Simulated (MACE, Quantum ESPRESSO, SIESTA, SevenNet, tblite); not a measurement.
# Which site? A vacancy of S in 2H-MoS2/1T-ZrS2 heterobilayer (63 atoms), by several methods

Aim: compare the energies of a vacancy of S at unlike sites of 2H-MoS2/1T-ZrS2 heterobilayer (63 atoms), with plane waves as the reference.

Results are calculated, not measured.

## 1. The structure

The cell holds 63 atoms (12 Mo, 42 S and 9 Zr), with edges of 10.96, 10.96 and 21.35 Å. Recipe: 12 cells of 2H-MoS2 (a = 3.16 Å, strained +0.15 %) and 9 cells of 1T-ZrS2 (a = 3.66 Å, -0.15 %) on one hexagonal cell, twist 30.00 deg; facing planes 3.3 Å apart; 12 Å of vacuum; displaced by a Gaussian of 0.01 Å. Then the atoms were relaxed with MACE MP-0b3 medium in the fixed cell. Regions: layer 1, 36 atoms; layer 2, 27 atoms.

## 2. The reference input

Quantum ESPRESSO 7.5: Kohn-Sham DFT, PBE+D3(BJ), SSSP efficiency 1.3.0 pseudopotentials, plane waves. Its input, pw.in, for the unchanged cell:

```
&control
  calculation = 'scf'
  pseudo_dir = './pseudo'
  outdir = './tmp'
  disk_io = 'none'
  tprnfor = .true.
/
&system
  ibrav = 0
  nat = 63
  ntyp = 3
  ecutwfc = 45
  ecutrho = 360
  nosym = .true.
  occupations = 'smearing'
  smearing = 'fd'
  degauss = 0.003675
  vdw_corr = 'dft-d3'
  dftd3_version = 4
  dftd3_threebody = .false.
/
&electrons
  conv_thr = 3.2e-07
  electron_maxstep = 100
  mixing_beta = 0.2
  mixing_mode = 'local-TF'
  diagonalization = 'david'
/
ATOMIC_SPECIES
Mo 95.950 Mo.upf
S 32.060 S.upf
Zr 91.224 Zr.upf
CELL_PARAMETERS angstrom
10.96330 0.00000 0.00000
-5.48165 9.49450 0.00000
0.00000 0.00000 21.35000
ATOMIC_POSITIONS crystal
Mo 0.16685 0.66670 0.34579
S 0.16669 0.50015 0.41958
S 0.16680 0.49994 0.27222
Mo 0.33347 0.99994 0.34536
[... 57 atom lines left out ...]
S 0.17385 0.65331 0.73140
S 0.28419 0.54063 0.59319
K_POINTS gamma
```

```console
$ OMP_NUM_THREADS=1 mpirun -np 2 pw.x -in pw.in > output.txt
```

Elapsed: 14 min, on 2 MPI ranks of Arm Neoverse V1, shared host; peak memory 5.2 GiB.

It converged with an r.m.s. force component of 0.10 eV/Å.

## 3. Programs and settings

The levels share the cells and solve them as single points, though not every level runs every cell. CPU time is summed over a level's finished runs, on a host shared with the other runs, so it is rough; the force column is the median over cells of the r.m.s. difference of force components from the reference.

| level | basis or training data | k-points | runs finished | CPU time | peak memory (GiB) | force difference (meV/Å) |
| --- | --- | --- | --- | --- | --- | --- |
| QE, PBE+D3(BJ) | plane waves, SSSP efficiency, 45/360 Ry | Γ | 4 of 4 | 2 h | 5.2 | reference |
| tblite GFN1-xTB | tight binding with its own dispersion term | Γ | 3 of 3 | - | - | 365 |
| MACE MP-0b3 medium | trained on PBE(+U) plane-wave data | - | 4 of 4 | - | - | 164 |
| SevenNet 0 | trained on PBE(+U) plane-wave data | - | 4 of 4 | - | - | 141 |

The reference's own r.m.s. force component runs from 103 to 172 meV/Å over these cells. MACE MP-0b3 medium relaxed the atoms, so in the cells that it relaxed its own forces are small, and its entry isn't an independent test there.

## 4. The sites

Each changed cell was relaxed with MACE MP-0b3 medium before the single points. Neighbours are the site's nearest atoms before the change.

```csv
site,nearest atoms,their mean distance (Å),atoms within 6 Å,region,largest move on relaxing (Å),longest force left in the reference (eV/Å)
S62,Zr3,2.58,24,layer 2,0.32,0.87
S5,Mo3,2.41,41,layer 1,0.06,0.85
S29,Mo3,2.41,40,layer 1,0.06,0.84
```

## 5. Site energies

All changed cells hold the same atoms, so within one level their energies compare with no chemical potential. Energies in eV, less that of S62, the reference's cheapest site; the last column is the largest deviation from the reference once each row's mean is taken off.

```csv
level,S62,S5,S29,cheapest,largest deviation
"QE, PBE+D3(BJ)",0.00,0.37,0.39,S62,-
tblite GFN1-xTB,0.00,-1.78,-1.77,S5,1.44
MACE MP-0b3 medium,0.00,0.56,0.57,S62,0.12
SevenNet 0,0.00,0.46,0.47,S62,0.06
```

## 6. What came out

In the reference the cheapest site is S62 (Zr3, layer 2) and the dearest S29 (Mo3, layer 1), 0.39 eV higher. 2 of the 3 other levels pick the same cheapest site; tblite GFN1-xTB picks S5. SevenNet 0 follows the reference most closely (0.06 eV at worst) and tblite GFN1-xTB least (1.44 eV).

The reference's gap of 0.80 eV in the unchanged cell becomes 0.12 eV (S62), 0.69 eV (S5) and 0.69 eV (S29).

Caveats: The geometries are those of MACE MP-0b3 medium; forces of up to 0.87 eV/Å remain in the reference, so relaxing in DFT would lower the energies, by amounts that can differ from site to site and can change the order. For MACE MP-0b3 medium alone these are relaxed energies. Defects interact with their periodic images. The reference has no spin polarisation, so cut bonds at a vacancy can't carry moments. Only 3 of the 42 S sites are compared. Learned potentials don't solve for electrons, so the charge or spin state of a defect can't be set in them. The reference samples only Γ, in a cell whose shortest periodic width is 9 Å. The reference isn't exact: its cutoffs and mesh weren't converged further here. The learned potentials mimic data converged in k, so the sampling error of the reference's coarse mesh counts against them here, while programs on the same mesh share it. MACE MP-0b3 medium has no dispersion term, so gaps between layers after its relaxation can differ from those built and from the real ones. The slab repeats along its normal with no dipole correction. Spin–orbit coupling is left out. Where levels are smeared, the DFT runs use Fermi–Dirac occupations at 580 K (0.05 eV), and energies are free energies.

[Logs are printed without paths, hosts, clocks, repeated set-up lines and the standing remarks that a program may print on its own settings, such as how far it seeks lower states.]

[Hosts, paths, dates, database ids (printed as entryN), source tags and the programs' standing remarks are cut or masked in the printed files.]
